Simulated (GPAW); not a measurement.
## Pt(110): dipole along the normal against field, fitted and tested on a withheld row

System: Pt(110), 9 Pt in the cell. Cell as run: a = 3.920, b = 2.772, c = 27.087 Å, angles 90.0, 90.0, 90.0°, 9 atoms. From the study “Screening of a field by a 9-layer slab of Pt(110)”.

Method: GPAW, PAW setups; slab in vacuum, relaxation; induced dipole against applied field (GPAW 26.7.0). Settings shared by all rows: cutoff 400 eV. The in-plane lattice was kept as typed, which isn't the functional's own and leaves some strain; spin-orbit coupling and temperature are left out.

Results; the value marked ? is withheld:

```csv
field (V/Å),dipole along the normal (e·Å)
-0.2,-0.1686
-0.1,-0.0844
-0.05,-0.0420
0,0.0005
0.05,0.0424
0.1,0.0846
0.2,0.1692
0.3,?
```

Q: What dipole along the normal should the row at field = 0.3 V/Å hold? Fit a suitable law to the other rows.

**Law.** In a weak field the induced dipole is proportional to the field, so the points should lie on a straight line whose intercept is the permanent dipole. In symbols, p = c0 + c1 F, with dipole along the normal in e·Å.

**Fit.** Least squares on 7 rows: the means are -3.9651e-18 for F and 2.4286e-4 for the value; the sums about the means are Sxx = 0.105 and Sxy = 0.08868. So c1 = Sxy/Sxx = 0.844571 and c0 = 2.4286e-4 − c1 × (-3.9651e-18) = 2.4286e-4.

| field (V/Å) | computed | fit | computed − fit |
| --- | --- | --- | --- |
| -0.2 | -0.1686 | -0.16867 | 0.00007 |
| -0.1 | -0.0844 | -0.08421 | -0.00019 |
| -0.05 | -0.0420 | -0.04199 | -0.00001 |
| 0 | 0.0005 | 0.00024 | 0.00026 |
| 0.05 | 0.0424 | 0.04247 | -0.00007 |
| 0.1 | 0.0846 | 0.08470 | -0.00010 |
| 0.2 | 0.1692 | 0.16916 | 0.00004 |

The slope, 0.845 e Å²/V, is the response of the cell; times 14.40 eV Å it is a polarisability volume α of 12.2 Å³. Over the cell's area of 10.87 Å², 4πα/A = 14.1 Å, which in a slab model is d (1 − 1/ε).

**Prediction.** At field = 0.3 V/Å the law predicts 0.25361 e·Å. The computed value is 0.2536 e·Å, within one unit of its last digit of the prediction. The row lies beyond the fitted rows, so this is an extrapolation. The miss is of the size of the rounding of the printed values.

Measured cost of this study's runs, whether or not they are used above (GPAW, whole script, PBE, Pt, 9 atoms, k-mesh 8×11, cutoff 400 eV): 8 runs, 8.7 to 17 min each, on 1 thread of AMD EPYC 9R45 (Zen 5), shared host.

[Logs are printed without paths, hosts, clocks, repeated set-up lines and the standing remarks that a program may print on its own settings, such as how far it seeks lower states.]

[Hosts, paths, dates, database ids (printed as entryN), source tags and the programs' standing remarks are cut or masked in the printed files.]
